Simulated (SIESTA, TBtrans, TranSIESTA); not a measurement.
# H2 in line between two Sn chains: electron transport

Aim: how much does the transmission of H2 in line between two Sn chains hang on the level of theory, and what does each level cost? The current runs along the third cell vector; the first and last atoms are layers of the leads.

Program: SIESTA 5.4.2, TranSIESTA 5.4.2 and TBtrans 5.4.2. Level of theory: PBE, numerical atomic orbitals (DZP), PseudoDojo norm-conserving files converted to PSML; other levels are named step by step, in the first sound run; inputs show where later runs differ. Results are calculated unless marked as measured.

**1. The structure**

The cell holds 12 atoms: 10 Sn and 2 H. Its edges and angles: a = 9.000 Å, b = 9.000 Å, c = 28.827 Å, α = 90.0°, β = 90.0°, γ = 90.0°. Regions: left electrode layer, 3 atoms (3 Sn); scattering region, 6 atoms (4 Sn and 2 H); right electrode layer, 3 atoms (3 Sn). Vacuum lies along a and b. The structure's axis is c.

Coordinates:

```xyz
12
Lattice="9.0000 0.0000 0.0000 0.0000 9.0000 0.0000 0.0000 0.0000 28.8268" Properties=species:S:1:pos:R:3
Sn    4.5000    4.5000    1.3750
Sn    4.5000    4.5000    4.1250
Sn    4.5000    4.5000    6.8750
Sn    4.5000    4.5000    9.6250
Sn    4.5000    4.5000   12.3750
H     4.5000    4.5000   13.9884
H     4.5000    4.5000   14.8384
Sn    4.5000    4.5000   16.4518
Sn    4.5000    4.5000   19.2018
Sn    4.5000    4.5000   21.9518
Sn    4.5000    4.5000   24.7018
Sn    4.5000    4.5000   27.4518
```

**2. Bulk run of the lead**

First the electrode alone: a periodic run of one principal layer, saved for the self-energies. Its Fermi level is the reference for all that follows.

Input file ELEC.fdf:

```
SystemLabel ELEC
NumberOfAtoms 3
NumberOfSpecies 2
%block ChemicalSpeciesLabel
  1 50 Sn
  2 1 H
%endblock ChemicalSpeciesLabel
LatticeConstant 1.0 Ang
%block LatticeVectors
  9.000000 0.000000 0.000000
  0.000000 9.000000 0.000000
  0.000000 0.000000 8.250000
%endblock LatticeVectors
AtomicCoordinatesFormat Ang
%block AtomicCoordinatesAndAtomicSpecies
  4.500000 4.500000 1.375000 1
  4.500000 4.500000 4.125000 1
  4.500000 4.500000 6.875000 1
%endblock AtomicCoordinatesAndAtomicSpecies
XC.Functional GGA
XC.Authors PBE
PAO.BasisSize DZP
PAO.EnergyShift 0.01 Ry
PAO.SplitNorm 0.15
Mesh.Cutoff 250 Ry
ElectronicTemperature 300 K
Spin non-polarized
MaxSCFIterations 200
SCF.MustConverge true
SCF.DM.Tolerance 0.0001
SCF.H.Tolerance 0.001 eV
SCF.Mixer.Method Pulay
SCF.Mixer.Weight 0.1
SCF.Mixer.History 10
WriteMullikenPop 1
%block kgrid.MonkhorstPack
  1 0 0 0.0
  0 1 0 0.0
  0 0 38 0.0
%endblock kgrid.MonkhorstPack
Diag.ParallelOverK true
TS.HS.Save true
```

The run is started by

```
OMP_NUM_THREADS=1 mpirun -n 2 siesta ELEC.fdf > dzp.lead.out
```

What it wrote:

```text
[set-up: chosen lines alone; mixer, timer, moment and ruler lines and repeats of a warning are left out throughout]
                           *  WELCOME TO SIESTA  *
reinit: Reading from file ELEC.fdf
reinit: System Label: ELEC
Semicore shell(s) with 10 electrons included in the valence for Sn
%block PAO.Basis                 # Define Basis set
# WARNING: This information might be incomplete!
Sn                    4                    # Species label, number of l-shells
 n=5   0   2                         # n, l, Nzeta
   5.669      4.110
   1.000      1.000
 n=5   1   2                         # n, l, Nzeta
   7.445      5.490
   1.000      1.000
 n=4   2   1                         # n, l, Nzeta
   3.320
   1.000
 n=5   2   1                         # n, l, Nzeta
   7.445
   1.000
H                     1                    # Species label, number of l-shells
 n=1   0   2 P   1                   # n, l, Nzeta, Polarization, NzetaPol
   5.233      3.529
   1.000      1.000
%endblock PAO.Basis
siesta: System type = chain
initatomlists: Number of atoms, orbitals, and projectors:      3    54    54
redata: Spin configuration                          = none
redata: Mesh Cutoff                                 =   250.0000 Ry
redata: Max. number of SCF Iter                     =      200
Total number of electrons:    42.000000
siesta: k-grid: Number of k-points = 20
Attempting to read DM from file... Failed...
InitMesh: MESH = 90 x 90 x 80 = 648000
InitMesh: Mesh cutoff (required, used) =   250.000   259.881 Ry
[...]
iscf     Eharris(eV)        E_KS(eV)     FreeEng(eV)     dDmax    Ef(eV) dHmax(eV)
   scf:    1    -6428.352837    -6425.375324    -6425.381805  0.934549 -3.579436  2.905275
   scf:    2    -6425.467806    -6425.422047    -6425.428764  0.012536 -3.653617  2.500063
   scf:    3    -6425.661793    -6425.562249    -6425.568896  0.078779 -4.122094  0.125786
   scf:    4    -6425.556282    -6425.559510    -6425.566429  0.009949 -4.211192  0.330583
   scf:    5    -6425.565738    -6425.563022    -6425.569846  0.013412 -4.061435  0.022202
   scf:    6    -6425.563105    -6425.563066    -6425.569854  0.001067 -4.069000  0.013348
   scf:    7    -6425.563063    -6425.563065    -6425.569857  0.000227 -4.066745  0.000824
   scf:    8    -6425.563069    -6425.563067    -6425.569857  0.000038 -4.066938  0.000930
SCF Convergence by DM+H criterion
max |DM_out - DM_in|         :     0.0000382753
max |H_out - H_in|      (eV) :     0.0009303840
SCF cycle converged after 8 iterations
[...]
siesta: E_KS(eV) =            -6425.5631
[...]
Max    0.000423    constrained
[...]
siesta: Final energy (eV):
siesta:  Band Struct. =    -845.882874
siesta:       Kinetic =    3835.816758
siesta:       Hartree =    4138.486309
siesta:         Edftu =       0.000000
siesta:       Eso     =       0.000000
siesta:    Ext. field =       0.000000
siesta:         Exch. =   -1695.558009
siesta:         Corr. =    -100.321380
siesta:     Bulk bias =       0.000000
siesta:   Exch.-corr. =   -1795.879389
siesta:  Ion-electron =  -11937.327421
siesta:       Ion-ion =    -666.659324
siesta:       Ekinion =       0.000000
siesta: D3 dispersion =       0.000000
siesta:         Total =   -6425.563067
siesta:         Fermi =      -4.066938
[...]
WARNING: BASIS_ENTHALPY and BASIS_HARRIS_ENTHALPY files are deprecated. They will be removed in future releases.
[...]
Mulliken Atomic Populations:
Atom #   charge [q] valence [e]  Species
     1    -0.000038   14.000038  Sn
     2     0.000076   13.999924  Sn
     3    -0.000038   14.000038  Sn
--------------------
 Total    -0.000000
[...]
Job completed
Job completed
```

The job ended after 4.9 s (2 MPI ranks of Arm Neoverse V1, shared host; peak memory 0.44 GiB).

Numbers from this step:

```
free energy                                    : -6425.5699 eV
Fermi energy                                   : -4.067 eV
orbitals                                       : 54
largest coupling past the next principal layer : 0 eV
```

SIESTA lists orbital radii in bohr. The longest on the lead's atoms, 7.45 bohr, is 3.94 Å, so two such orbitals overlap up to 7.88 Å; the nearest atoms of layers two apart are 11.00 Å apart. The projectors of the pseudopotentials let the Hamiltonian reach a little farther than the overlap.

A principal layer may touch only the next one. The stored Hamiltonian has no element past the next layer.

**3. Self-consistent junction, 0 V, case PBE, DZP**

This step: PBE, numerical atomic orbitals (DZP), PseudoDojo norm-conserving files converted to PSML; open system by non-equilibrium Green functions (TranSIESTA 5.4.2).

The scattering region is made self-consistent with the leads attached; the density comes from a contour in the complex plane, and the charge is free to flow in or out.

Input file DEV.fdf:

```
SystemLabel DEV
NumberOfAtoms 12
NumberOfSpecies 2
%block ChemicalSpeciesLabel
  1 50 Sn
  2 1 H
%endblock ChemicalSpeciesLabel
LatticeConstant 1.0 Ang
%block LatticeVectors
  9.000000 0.000000 0.000000
  0.000000 9.000000 0.000000
  0.000000 0.000000 28.826800
%endblock LatticeVectors
AtomicCoordinatesFormat Ang
%block AtomicCoordinatesAndAtomicSpecies
  4.500000 4.500000 1.375000 1
  4.500000 4.500000 4.125000 1
  4.500000 4.500000 6.875000 1
  4.500000 4.500000 9.625000 1
  4.500000 4.500000 12.375000 1
  4.500000 4.500000 13.988400 2
  4.500000 4.500000 14.838400 2
  4.500000 4.500000 16.451800 1
  4.500000 4.500000 19.201800 1
  4.500000 4.500000 21.951800 1
  4.500000 4.500000 24.701800 1
  4.500000 4.500000 27.451800 1
%endblock AtomicCoordinatesAndAtomicSpecies
XC.Functional GGA
XC.Authors PBE
PAO.BasisSize DZP
PAO.EnergyShift 0.01 Ry
PAO.SplitNorm 0.15
Mesh.Cutoff 250 Ry
ElectronicTemperature 300 K
Spin non-polarized
MaxSCFIterations 200
SCF.MustConverge true
SCF.DM.Tolerance 0.002
SCF.H.Tolerance 0.03 eV
TS.SCF.DM.Tolerance 0.0001
TS.SCF.H.Tolerance 2.205e-04 Ry
SCF.Mixer.Method Pulay
SCF.Mixer.Weight 0.1
SCF.Mixer.History 10
WriteMullikenPop 1
%block kgrid.MonkhorstPack
  1 0 0 0.0
  0 1 0 0.0
  0 0 6 0.0
%endblock kgrid.MonkhorstPack
%block TS.Elecs
  Left
  Right
%endblock TS.Elecs
%block TS.Elec.Left
  HS ELEC.TSHS
  chemical-potential Left
  semi-inf-direction -A3
  electrode-position 1
  bulk true
  Eta 0.0001 eV
  Out-of-core true
  tbt.Out-of-core false
%endblock TS.Elec.Left
%block TS.Elec.Right
  HS ELEC.TSHS
  chemical-potential Right
  semi-inf-direction +A3
  electrode-position end -1
  bulk true
  Eta 0.0001 eV
  Out-of-core true
  tbt.Out-of-core false
%endblock TS.Elec.Right
%block TS.ChemPots
  Left
  Right
%endblock TS.ChemPots
%block TS.ChemPot.Left
  mu V/2
  contour.eq
    begin
      C-Left
      T-Left
    end
%endblock TS.ChemPot.Left
%block TS.Contour.C-Left
  part circle
  from -50.0 eV + V/2 to -10 kT + V/2
  points 25
  method g-legendre
%endblock TS.Contour.C-Left
%block TS.Contour.T-Left
  part tail
  from prev to inf
  points 10
  method g-fermi
%endblock TS.Contour.T-Left
%block TS.ChemPot.Right
  mu -V/2
  contour.eq
    begin
      C-Right
      T-Right
    end
%endblock TS.ChemPot.Right
%block TS.Contour.C-Right
  part circle
  from -50.0 eV - V/2 to -10 kT - V/2
  points 25
  method g-legendre
%endblock TS.Contour.C-Right
%block TS.Contour.T-Right
  part tail
  from prev to inf
  points 10
  method g-fermi
%endblock TS.Contour.T-Right
TS.Elecs.Neglect.Principal true
TS.Contours.Eq.Pole 2.5 eV
%block TS.Contours.nEq
  neq
%endblock TS.Contours.nEq
%block TS.Contour.nEq.neq
  part line
  from -|V|/2 - 5 kT to |V|/2 + 5 kT
  delta 0.02 eV
  method mid-rule
%endblock TS.Contour.nEq.neq
SaveElectrostaticPotential true
DM.UseSaveDM true
SolutionMethod transiesta
TS.Voltage 0 eV
TS.SCF.dQ.Converge false
TS.Contours.nEq.Eta 0.005 eV
```

The run is started by

```
OMP_NUM_THREADS=1 mpirun -n 2 siesta DEV.fdf > dzp.scf0.out
```

What it wrote:

```text
[set-up: chosen lines alone; mixer, timer, moment and ruler lines and repeats of a warning are left out throughout]
                           *  WELCOME TO SIESTA  *
reinit: Reading from file DEV.fdf
reinit: System Label: DEV
Semicore shell(s) with 10 electrons included in the valence for Sn
# WARNING: This information might be incomplete!
siesta: System type = chain
initatomlists: Number of atoms, orbitals, and projectors:     12   190   190
redata: Spin configuration                          = none
redata: Mesh Cutoff                                 =   250.0000 Ry
redata: Max. number of SCF Iter                     =      200
Total number of electrons:   142.000000
siesta: k-grid: Number of k-points = 4
ts: Voltage                                         =    0.0000 Volts
ts: Electronic temperature                          =  300.000000 K
ts: Solution method                                 =    BTD
ts:           >> Electrodes <<
ts: >> Left
ts:   Semi-infinite direction for electrode         = negative wrt. E3
ts:   Chemical shift                                =    0.000000 eV
ts:   Electronic temperature                        =  300.000000 K
ts:   Bulk H, S in electrode region                 =    T
ts: >> Right
ts:   Semi-infinite direction for electrode         = positive wrt. E3
ts:   Chemical shift                                =    0.000000 eV
ts:   Electronic temperature                        =  300.000000 K
ts:   Bulk H, S in electrode region                 =    T
ts:            >> Residual contour <<
ts:    Number of poles                              =   16
ts:          >> Equilibrium contour <<
 Left principal cell is perfect!
 Right principal cell is perfect!
Attempting to read DM, EDM from TSDE file... Failed...
Attempting to read DM from file... Failed...
transiesta: Initialization run using siesta
InitMesh: MESH = 90 x 90 x 288 = 2332800
InitMesh: Mesh cutoff (required, used) =   250.000   275.863 Ry
[...]
iscf     Eharris(eV)        E_KS(eV)     FreeEng(eV)     dDmax    Ef(eV) dHmax(eV)
   scf:    1   -21453.409113   -21445.991851   -21446.014621  1.093536 -3.622641  4.458521
   scf:    2   -21446.435807   -21446.344716   -21446.366819  0.052943 -3.719316  3.677001
   scf:    3   -21446.344993   -21446.520120   -21446.542287  0.037235 -3.709278  4.209795
   scf:    4   -21447.256728   -21447.031045   -21447.054369  0.103975 -4.002676  1.983243
   scf:    5   -21447.197604   -21447.140283   -21447.163791  0.030916 -4.066720  0.949465
   scf:    6   -21447.153102   -21447.150095   -21447.174434  0.010248 -4.115834  0.891096
   scf:    7   -21447.165575   -21447.165729   -21447.191205  0.007848 -4.144516  0.171780
   scf:    8   -21447.165805   -21447.166746   -21447.192663  0.004308 -4.144147  0.070613
   scf:    9   -21447.157642   -21447.164437   -21447.189910  0.004892 -4.139425  0.301375
   scf:   10   -21447.161700   -21447.166548   -21447.192161  0.006069 -4.130861  0.159903
   scf:   11   -21447.167914   -21447.167390   -21447.192861  0.001773 -4.130692  0.066306
   scf:   12   -21447.167582   -21447.167568   -21447.193030  0.000780 -4.131758  0.003612
SCF Convergence by DM+H criterion
max |DM_out - DM_in|         :     0.0007799171
max |H_out - H_in|      (eV) :     0.0036120667
SCF cycle converged after 12 iterations
[...]
*  WELCOME TO TRANSIESTA  *
[...]
transiesta: Charge distribution, target =    142.00000
Total charge                  [Q]  :    142.00000
Device                        [D]  :     56.98135
Left                          [E1] :    40.97716
Left                 / device [C1] :     1.01552
Right                         [E2] :    40.97731
Right                / device [C2] :     1.01552
Other                         [O]  :      1.03314
Excess charge                [dQ]  :  1.70530E-13
ts-q:         D        E1        C1        E2        C2         dQ
ts-q:    56.965    40.977     1.073    40.977     1.072  0.970E-01
[...]
iscf     Eharris(eV)        E_KS(eV)     FreeEng(eV)     dDmax    Ef(eV) dHmax(eV)
ts-scf:    1   -25473.795884   -25472.280292   -25472.280292  0.080277 -4.131758  0.721942
ts-q:    57.070    40.977     1.023    40.977     1.024  0.105E+00
ts-scf:    2   -25470.413389   -25471.415144   -25471.415144  0.051040 -4.131758  1.089723
ts-q:    56.916    40.977     1.023    40.977     1.023 -0.514E-01
ts-scf:    3   -25469.948712   -25470.717534   -25470.717534  0.022530 -4.131758  0.323632
ts-q:    56.978    40.977     1.031    40.977     1.031  0.276E-01
ts-scf:    4   -25471.732367   -25471.225184   -25471.225184  0.010160 -4.131758  0.182206
ts-q:    56.974    40.977     1.025    40.977     1.027  0.126E-01
ts-scf:    5   -25470.887999   -25471.057599   -25471.057599  0.008759 -4.131758  0.071834
ts-q:    56.973    40.977     1.025    40.977     1.025  0.107E-01
ts-scf:    6   -25471.004357   -25471.031143   -25471.031143  0.002702 -4.131758  0.044778
ts-q:    56.977    40.977     1.026    40.977     1.025  0.158E-01
ts-scf:    7   -25471.111448   -25471.071113   -25471.071113  0.001478 -4.131758  0.034694
ts-q:    56.973    40.977     1.024    40.977     1.024  0.793E-02
ts-scf:    8   -25470.938929   -25471.005451   -25471.005451  0.001948 -4.131758  0.003861
ts-q:    56.968    40.977     1.022    40.977     1.022 -0.473E-03
ts-scf:    9   -25470.861608   -25470.934032   -25470.934032  0.002154 -4.131758  0.037747
ts-q:    56.974    40.977     1.024    40.977     1.024  0.104E-01
ts-scf:   10   -25471.112286   -25471.022701   -25471.022701  0.002542 -4.131758  0.008420
ts-q:    56.973    40.977     1.024    40.977     1.024  0.798E-02
ts-scf:   11   -25470.979411   -25471.001182   -25471.001182  0.000655 -4.131758  0.003312
ts-q:    56.972    40.977     1.024    40.977     1.024  0.817E-02
ts-scf:   12   -25471.014480   -25471.007823   -25471.007823  0.000350 -4.131758  0.004715
ts-q:    56.973    40.977     1.024    40.977     1.024  0.857E-02
ts-scf:   13   -25471.007158   -25471.007471   -25471.007471  0.000128 -4.131758  0.000262
ts-q:    56.973    40.977     1.024    40.977     1.024  0.860E-02
ts-scf:   14   -25471.007661   -25471.007565   -25471.007565  0.000004 -4.131758  0.000030
SCF Convergence by DM+H criterion
max |DM_out - DM_in|         :     0.0000039681
max |H_out - H_in|      (eV) :     0.0000298983
     Q(TS) - Q(dev)          :     0.0085999351
SCF cycle converged after 14 iterations
[...]
siesta: E_KS(eV) =           -21447.4625
[...]
Max    4.546729    constrained
[...]
Max    4.546729    constrained
[...]
transiesta: Charge distribution, target =    142.00000
Total charge                  [Q]  :    142.00860
Device                        [D]  :     56.97308
Left                          [E1] :    40.97716
Left                 / device [C1] :     1.02399
Right                         [E2] :    40.97731
Right                / device [C2] :     1.02391
Other                         [O]  :      1.03314
Excess charge                [dQ]  :  8.59994E-03
[...]
siesta: Final energy (eV):
siesta:  Band Struct. =   -2856.634657
siesta:       Kinetic =   12816.895765
siesta:       Hartree =   13820.661095
siesta:         Edftu =       0.000000
siesta:       Eso     =       0.000000
siesta:    Ext. field =       0.000000
siesta:         Exch. =   -5670.350031
siesta:         Corr. =    -335.958578
siesta:     Bulk bias =       0.000000
siesta:   Exch.-corr. =   -6006.308609
siesta:  Ion-electron =  -39884.379537
siesta:       Ion-ion =   -2194.331256
siesta:       Ekinion =       0.000000
siesta: D3 dispersion =       0.000000
siesta:         Total =  -21447.462543
ts:         E-dN  =       0.000000
ts:     Band Stru =   -1169.734424
ts:       Kinetic =    5149.402960
ts:      Ion-elec =  -36240.431754
ts:         Total =  -25471.007565
siesta:         Fermi =      -4.131758
siesta: Atomic forces (eV/Ang):
siesta:      1    0.000000    0.000000    0.246147
siesta:      2   -0.000000    0.000000   -0.182287
siesta:      3   -0.000000    0.000000   -0.088040
siesta:      4    0.000000   -0.000000    0.661238
siesta:      5   -0.000000   -0.000000   -4.546728
siesta:      6    0.000000   -0.000000    1.104559
siesta:      7   -0.000000   -0.000000   -1.104556
siesta:      8    0.000000    0.000000    4.546729
siesta:      9   -0.000000    0.000000   -0.661438
siesta:     10    0.000000    0.000000    0.087804
siesta:     11   -0.000000   -0.000000    0.182272
siesta:     12    0.000000   -0.000000   -0.245701
siesta: ----------------------------------------
siesta:    Tot    0.000000    0.000000    0.000000
[...]
WARNING: BASIS_ENTHALPY and BASIS_HARRIS_ENTHALPY files are deprecated. They will be removed in future releases.
[...]
Mulliken Atomic Populations:
Atom #   charge [q] valence [e]  Species
     1     0.003375   13.996625  Sn
     2    -0.012853   14.012853  Sn
     3     0.003749   13.996251  Sn
     4    -0.063510   14.063510  Sn
     5     0.273216   13.726784  Sn
     6    -0.208260    1.208260  H
     7    -0.208259    1.208259  H
     8     0.273229   13.726771  Sn
     9    -0.063453   14.063453  Sn
    10     0.003703   13.996297  Sn
    11    -0.012935   14.012935  Sn
    12     0.003397   13.996603  Sn
--------------------
 Total    -0.008600
[...]
dhscf: Vacuum level (max, mean) =    0.054414   -0.040855 eV
[...]
Job completed
Job completed
```

It took 36 s on 2 MPI ranks; peak memory 0.72 GiB.

Numbers from this step:

```
orbitals                         : 190
excess charge of the open region : 0.0086 e
```

The open region is not held to a fixed charge; it ends 0.0086 electron over neutrality, which is small. The largest force on an atom between the electrode layers and over 3 Å from them is 4.5 eV/Å, so this geometry lies far from its minimum at this level.

(Part 1 of 3 ends here.)

[Logs are printed without paths, hosts, clocks, repeated set-up lines and the standing remarks that a program may print on its own settings, such as how far it seeks lower states.]

[Hosts, paths, dates, database ids (printed as entryN), source tags and the programs' standing remarks are cut or masked in the printed files.]

[The hand estimate by Mott's formula is printed only where it lies within 25 % of the full integral.]
